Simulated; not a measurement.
# linear Cs chain: period, moment and channels by functional, part 3 of 4

Aim: how far do the period, the moment and the conductance of the linear Cs chain depend on the functional, the datasets and spin-orbit coupling, and at what cost?

DFT PBE, plane waves, PAW; relaxation of a chain's period (the session's first sound run).

So far, conductance of the lead as this run defines it (G₀): 1.000 in steps 3, 5 and 7.

**8. Relaxing the period**

This step: DFT RPBE, plane waves, PAW; relaxation of a chain's period.

The relaxation is repeated under another functional. RPBE strengthens the exchange enhancement and tends to longer, weaker bonds than PBE.

input.yaml

```yaml
crystal:
  lattice:
    - [7.5, 0.0, 0.0]
    - [0.0, 7.5, 0.0]
    - [0.0, 0.0, 4.5384]
  atoms:
    - { symbol: Cs, position: [0.5, 0.5, 0.0], spin: 0.5 }
magnetization:
  spin_polarized: true
kpoints:
  mp_grid: { grid: [1, 1, 18] }
scf:
  occupations: { method: fermi_dirac, width: 0.05 }
hamiltonian:
  xc: rpbe
relax:
  cell: { fix: [a, b, alpha, beta, gamma] }
  max_steps: 60
```

On the command line:

```sh
dft run input.yaml --threads 4 --pin off --max-ram 8192MiB --backend cpu --events-out ev --progress --plain --runs-dir out
```

Numbers of over 12 decimals in the logs are rounded to 6 here.

Output:

```text
[...]
Crystal: 1 atoms, lattice volume = 255.285 Å³
Basis set: ecut = 420 eV, 5023 PW (Γ), exchange–correlation on 108×108×64 points (8 copies of the dense FFT grid, shifted against one another)
Bands: 9, of which v1, the nominal top of the filled ones, is band 5 counted from 1 (4 counted from 0)
Symmetry: 16 space group operations
[...]
-0.444025       0.000000      -0.000000
        0.000000      -0.444025      -0.000000
       -0.000000      -0.000000       0.006562
  P = ⅓ Tr σ = -0.2938 GPa (-2.938 kbar)
--- Relaxed structure (6 steps of the walk, 6 accepted, 1 SCFs on fresh bases) ---
[...]
cell:  # Å, volume = 289.3074 Å³
    - [7.5, 0.0, 0.0]
    - [0.0, 7.5, 0.0]
    - [0.0, 0.0, 5.143242]
  atoms:
    - { symbol: Cs, position: [0.5, 0.5, 0.0] }
[key lines of the parts left out:]
SCF converged after 6 iterations
Magnetization: 0.0000 μB (4.5000 up, 4.5000 down)
Free energy (F): -5680.487398 eV
Fermi energy:    -0.688870 eV
```

It took 6.8 s on 4 threads of Arm Neoverse V2, shared host; peak memory 0.5 GiB; 25 s of CPU time.

Step by step:

```csv
step,energy less that of the first step (eV),largest force component (eV/Å),pressure (GPa),volume (Å³)
1,0.0000,0.0000,-0.19,255.28
2,-0.0049,0.0000,-0.20,257.00
3,-0.0309,0.0000,-0.25,269.44
4,-0.0427,0.0000,-0.28,281.89
5,-0.0443,0.0000,-0.29,286.70
6,-0.0445,0.0000,-0.30,289.31
7*,-0.0448,0.0000,-0.29,289.31
```

Relaxation steps marked * repeat the geometry before them on a plane-wave basis chosen anew for their cell, so energy and pressure can jump there.

```csv
cell as run,before,after,change
c (Å),4.538,5.143,+13.3 %
```

Final coordinates:

```
Cs
1.0
     7.50000    0.00000    0.00000
     0.00000    7.50000    0.00000
     0.00000    0.00000    5.14324
Cs
1
Direct
  0.50000 0.50000 0.00000
```

The cell's length comes to 5.143 Å, +3.7 % against the first run, with no moment. That is +13 % against the start, more than a small adjustment.

The cell grew by 13.3 % in its periodic edges.

**9. Bands of the perfect wire, level RPBE, cutoff 420 eV**

This step: DFT RPBE, plane waves, PAW; channels and complex bands of a perfect chain.

The channels are counted again under RPBE, at the period that it gave.

input.yaml

```yaml
crystal:
  lattice:
    - [7.5, 0.0, 0.0]
    - [0.0, 7.5, 0.0]
    - [0.0, 0.0, 5.1432418072]
  atoms:
    - { symbol: Cs, position: [0.5, 0.5, 0.0] }
kpoints:
  mp_grid: { grid: [1, 1, 16] }
  band_path: { path: ["Γ", Z], npoints: 60 }
scf:
  occupations: { method: fermi_dirac, width: 0.05 }
hamiltonian:
  xc: rpbe
output:
  transmission:
    e_range: [-2, 2]
    de: 0.035
    kmesh: [1, 1]
    reduced_basis: true
    leads: [[0, 0]]
  dos: { projected: true, e_range: [-6, 4] }
```

Output:

```text
[...]
Crystal: 1 atoms, lattice volume = 289.307 Å³
Basis set: ecut = 420 eV, 5689 PW (Γ)
Bands: 9, of which v1, the nominal top of the filled ones, is band 5 counted from 1 (4 counted from 0)
Symmetry: 16 space group operations
[...]
k-points: 9 of 16
[...]
Fermi energy:    -0.692138 eV
[...]
--- Band table (eV; the first three rows and the last of 9) ---
[...]
--- Transmission ---
  basis      : 497 plane waves across, 7 finite elements along
  points     : 1, standing for a mesh of 1 x 1
[...]
crystal 0  : Cs1, at the sites [0, 0], period 5.1432 Å: whole cells are its period
[...]
filled         : 1.3 meV over the level at which it is neutral
    channels       : 1.000000e0 a spin
[...]
[key lines of the parts left out:]
SCF converged after 7 iterations
Free energy (F): -5680.487025 eV
```

It took 13 s on 4 threads; peak memory 0.53 GiB; 43 s of CPU time.

At the computed energy nearest the Fermi level there are 1 channel a spin, and the thermal average gives 1.000 G₀.

**10. Comparing the runs**

Times are for 4 threads of Arm Neoverse V2, shared host. The runs compared:

```csv
no.,level,conductance of the lead as this run defines it (G₀),time,memory (GiB)
1,PBE,1.0000,12 s,0.52
2,r2SCAN,1.0000,1.9 min,2.2
3,PBEsol,1.0000,12 s,0.52
4,RPBE,1.0000,13 s,0.53
```

**11. Relaxing the period, cutoff 680.285 eV**

This step: DFT PBE, plane waves, norm-conserving; relaxation of a chain's period.

The same functional on other atomic datasets tests how far the result hangs on the treatment of the cores. Against the first PBE run of this kind, the cutoff is 680.285 eV against 420.

input.yaml

```yaml
crystal:
  lattice:
    - [7.5, 0.0, 0.0]
    - [0.0, 7.5, 0.0]
    - [0.0, 0.0, 4.5384]
  atoms:
    - { symbol: Cs, position: [0.5, 0.5, 0.0], spin: 0.5 }
magnetization:
  spin_polarized: true
kpoints:
  mp_grid: { grid: [1, 1, 18] }
scf:
  occupations: { method: fermi_dirac, width: 0.05 }
hamiltonian:
  xc: pbe
  pseudopotentials: { kind: nc }
relax:
  cell: { fix: [a, b, alpha, beta, gamma] }
  max_steps: 60
```

Output:

```text
[...]
Crystal: 1 atoms, lattice volume = 255.285 Å³
Basis set: ecut = 680.284656 eV, 10275 PW (Γ), exchange–correlation on 128×128×80 points (8 copies of the dense FFT grid, shifted against one another)
Bands: 9, of which v1, the nominal top of the filled ones, is band 5 counted from 1 (4 counted from 0)
Symmetry: 16 space group operations
[...]
-0.473633       0.000000       0.000000
        0.000000      -0.473633       0.000000
        0.000000       0.000000       0.004168
  P = ⅓ Tr σ = -0.3144 GPa (-3.144 kbar)
--- Relaxed structure (5 steps of the walk, 5 accepted, 1 SCFs on fresh bases) ---
[...]
cell:  # Å, volume = 279.1451 Å³
    - [7.5, 0.0, 0.0]
    - [0.0, 7.5, 0.0]
    - [0.0, 0.0, 4.962580]
  atoms:
    - { symbol: Cs, position: [0.5, 0.5, 0.0] }
[key lines of the parts left out:]
SCF converged after 6 iterations
Magnetization: 0.0000 μB (4.5000 up, 4.5000 down)
Free energy (F): -635.755280 eV
Fermi energy:    -0.707433 eV
```

It took 9.5 s on 4 threads; peak memory 0.6 GiB; 36 s of CPU time.

The cell's length comes to 4.963 Å, +0.0 % against the first run, with no moment.

**12. Relaxation of atoms and period**

This step: DFT PBE, plane waves, PAW; relaxation of a chain's period.

No moment formed, so a run without spin should agree; this checks it and saves time.

input.yaml, the sections that differ from step 11:

```yaml
crystal:
  lattice:
    - [7.5, 0.0, 0.0]
    - [0.0, 7.5, 0.0]
    - [0.0, 0.0, 4.5384]
  atoms:
    - { symbol: Cs, position: [0.5, 0.5, 0.0] }
hamiltonian:
  xc: pbe
# kpoints, scf, relax: as in step 11
# magnetization: removed
```

Output:

```text
[...]
Crystal: 1 atoms, lattice volume = 255.285 Å³
Basis set: ecut = 420 eV, 5023 PW (Γ), exchange–correlation on 108×108×64 points (8 copies of the dense FFT grid, shifted against one another)
Bands: 9, of which v1, the nominal top of the filled ones, is band 5 counted from 1 (4 counted from 0)
Symmetry: 16 space group operations
[...]
k-points: 10 of 18
[...]
--- Stress (GPa, compression-positive) ---
       -0.473733       0.000000       0.000000
        0.000000      -0.473733       0.000000
        0.000000       0.000000       0.005013
  P = ⅓ Tr σ = -0.3142 GPa (-3.142 kbar)
--- Relaxed structure (5 steps of the walk, 5 accepted, 1 SCFs on fresh bases) ---
[...]
cell:  # Å, volume = 279.0590 Å³
    - [7.5, 0.0, 0.0]
    - [0.0, 7.5, 0.0]
    - [0.0, 0.0, 4.961050]
  atoms:
    - { symbol: Cs, position: [0.5, 0.5, 0.0] }
[key lines of the parts left out:]
SCF converged after 5 iterations
Free energy (F): -5670.771213 eV
Fermi energy:    -0.715973 eV
```

It took 2.3 s on 4 threads; peak memory 0.45 GiB.

The cell's length comes to 4.961 Å, -0.0 % against the first run, with spin left out.

**13. Comparing the runs**

Times are for 4 threads of Arm Neoverse V2, shared host. The runs compared:

```csv
no.,level,cell length along the wire (Å),absolute moment (μB),time,memory (GiB)
1,PBE,4.961,0,5.9 s,0.48
2,r2SCAN,5.063,7.90e-4,29 s,1.1
3,PBEsol,4.883,0,5.4 s,0.48
4,RPBE,5.143,0,6.8 s,0.5
5,"PBE, NC files",4.963,0,9.5 s,0.6
6,"PBE, no spin",4.961,0,2.3 s,0.45
```

**14. With spin-orbit coupling**

This step: DFT PBE, plane waves, fully relativistic PAW; channels of a perfect chain with spin-orbit coupling.

Spin-orbit coupling mixes the spins and splits bands that cross or touch without it, so it can open or close channels. Fully relativistic datasets take the place of the scalar ones. The window is narrow, since spinor matrices are twice as large.

input.yaml

```yaml
crystal:
  lattice:
    - [7.5, 0.0, 0.0]
    - [0.0, 7.5, 0.0]
    - [0.0, 0.0, 4.9610534131]
  atoms:
    - { symbol: Cs, position: [0.5, 0.5, 0.0] }
kpoints:
  mp_grid: { grid: [1, 1, 17] }
  band_path: { path: ["Γ", Z], npoints: 60 }
scf:
  occupations: { method: fermi_dirac, width: 0.05 }
hamiltonian:
  xc: pbe
  pseudopotentials: { kind: paw_fr }
output:
  transmission:
    e_range: [-0.42, 0.42]
    de: 0.035
    kmesh: [1, 1]
    reduced_basis: false
    leads: [[0, 0]]
magnetization:
  noncollinear: true
  spin_orbit: true
```

Output:

```text
[...]
non-collinear run that drives no moment, with spin-orbit: no starting moment large enough to seed its density (crystal.atoms[].spin), no starting occupations that ask for one, no magnetisation constraint and no magnetic field, so the semilocal B_xc is pinned to zero
Crystal: 1 atoms, lattice volume = 279.059 Å³
Basis set: ecut = 420 eV, 5465 PW (Γ)
Bands: 18, of which v1, the nominal top of the filled ones, is band 9 counted from 1 (8 counted from 0)
Symmetry: 16 space group operations + 16 with time reversal
[...]
k-points: 9 of 17
Projection manifold: j_resolved (fully-relativistic pseudo-atomic orbitals)
[...]
SCF iter   1: F=—  HF=-5675.017696 eV  |F-HF|=—  |Δ(HF+E_count)|=         —  Δρ=1.58e-3  dr2=3.87e-2  dr2_m=0.00e0 (ungated)  ethr=3.10e-3  |M|=0.00e0 ∫|m|=0.00e0 μB  |m|>n=0.0e0 m-floor=0.0e0 τ_xc=0.0e0  β_m=1.00  ⟨swp⟩=8.6  Hψ=583  notcnv=0
[...]
spin=Noncollinear: LDOS preconditioning applied to the charge; magnetization (m_x, m_y, m_z) channels mix plain (no charge-response kernel on spin).
SCF iter   2: F=—  HF=-5675.020662 eV  |F-HF|=—  |Δ(HF+E_count)|=   2.97e-3  Δρ=6.94e-4  dr2=4.51e-3  dr2_m=0.00e0 (ungated)  ethr=4.30e-4  |M|=0.00e0 ∫|m|=0.00e0 μB  |m|>n=0.0e0 m-floor=0.0e0 τ_xc=0.0e0  β_m=1.00  ⟨swp⟩=4.0  Hψ=210  notcnv=0  defer=24
[...]
SCF iter   6: F=-5675.023555 eV  HF=-5675.023555 eV  |F-HF|=2.61e-8  |Δ(HF+E_count)|=   6.74e-7  Δρ=1.59e-6  dr2=2.53e-8  dr2_m=0.00e0 (ungated)  ethr=1.11e-9  |M|=0.00e0 ∫|m|=0.00e0 μB  |m|>n=0.0e0 m-floor=0.0e0 τ_xc=0.0e0  ⟨swp⟩=10.8  Hψ=457  notcnv=0
SCF 1 converged in 6 iterations: F = -5675.023555 eV  dr2 = 2.53e-8
[...]
transmission: 7 of 7 steps passed
SCF converged after 6 iterations
Magnetization: |M| = 0.0000 μB,  M = (+0.0000, +0.0000, +0.0000) μB
Absolute magnetization: 0.0000 μB (∫|m|)
  site 0: m = (+0.0000, +0.0000, +0.0000) μB, |m| = 0.0000 μB  (R = 2.05 Å)
Free energy (F): -5675.023555 eV
[...]
Internal energy: -5675.014665 eV  (E = F + TS)
E sigma→0 (E₀):  -5675.019110 eV
Entropy (-TS):   -0.008890 eV (-8.890 meV/atom)
Fermi energy:    -0.725778 eV
[...]
--- Band table (eV; the first three rows and the last of 9) ---
  k-point 0: bands = [... 5 lower, -11.0773, -11.0193, -11.0193, -1.2290, -1.2290, 0.7869, 0.7869, 0.9017, ... 5 higher]
  k-point 1: bands = [... 5 lower, -11.0767, -11.0236, -11.0236, -1.1988, -1.1988, 0.8214, 0.8214, 0.9193, ... 5 higher]
  k-point 2: bands = [... 5 lower, -11.0747, -11.0360, -11.0360, -1.1097, -1.1097, 0.9224, 0.9224, 0.9719, ... 5 higher]
  k-point 8: bands = [... 5 lower, -11.1385, -11.0570, -11.0570, 0.3080, 0.3080, 0.7100, 0.7100, 1.1658, ... 5 higher]
--- Transmission ---
  basis      : 497 plane waves across, 7 finite elements along
  points     : 1, standing for a mesh of 1 x 1
[...]
crystal 0  : Cs1, at the sites [0, 0], period 4.9611 Å: whole cells are its period
[...]
filled         : 4.9 meV under the level at which it is neutral
    channels       : 2.000000e0 of both spins
[...]
```

The job ended after 4.8 min (4 threads; peak memory 3.9 GiB).

Numbers from this step:

```
energy at zero smearing                                    : -5675.0191 eV
channels at the energy nearest the Fermi level, both spins : 2
```

The open channels of the lead, both spins stays at 2 for energy from -0.42 to 0.42 eV.

The slowest values at each energy, most degenerate partners merged, listed up to 1.5 1/Å. The Im kz of the slowest decaying states by energy, zero at the Fermi level:

```csv
energy (eV),decay 1 (Å⁻¹),decay 2 (Å⁻¹),decay 3 (Å⁻¹),decay 4 (Å⁻¹)
-0.420,0.556,0.676,0.690,0.766
-0.385,0.551,0.672,0.685,0.760
-0.350,0.545,0.667,0.681,0.753
-0.315,0.539,0.663,0.676,0.747
-0.280,0.533,0.658,0.672,0.741
-0.245,0.527,0.654,0.667,0.734
-0.210,0.521,0.649,0.663,0.727
-0.175,0.515,0.645,0.658,0.721
-0.140,0.509,0.640,0.653,0.714
-0.105,0.503,0.636,0.649,0.707
-0.070,0.497,0.631,0.644,0.700
-0.035,0.491,0.626,0.639,0.693
0.000,0.485,0.621,0.634,0.686
0.035,0.479,0.616,0.629,0.679
0.070,0.473,0.611,0.624,0.672
0.105,0.467,0.606,0.619,0.665
0.140,0.460,0.601,0.614,0.657
0.175,0.454,0.596,0.608,0.650
0.210,0.448,0.591,0.603,0.642
0.245,0.441,0.586,0.598,0.635
0.280,0.435,0.580,0.592,0.627
0.315,0.428,0.575,0.587,0.619
0.350,0.422,0.570,0.581,0.611
0.385,0.415,0.564,0.575,0.603
0.420,0.409,0.558,0.570,0.595
```

[end of part 3 of 4]

[Logs are printed without paths, hosts, clocks, repeated set-up lines and the standing remarks that a program may print on its own settings, such as how far it seeks lower states.]

[Hosts, paths, dates, database ids (printed as entryN), source tags and the programs' standing remarks are cut or masked in the printed files.]
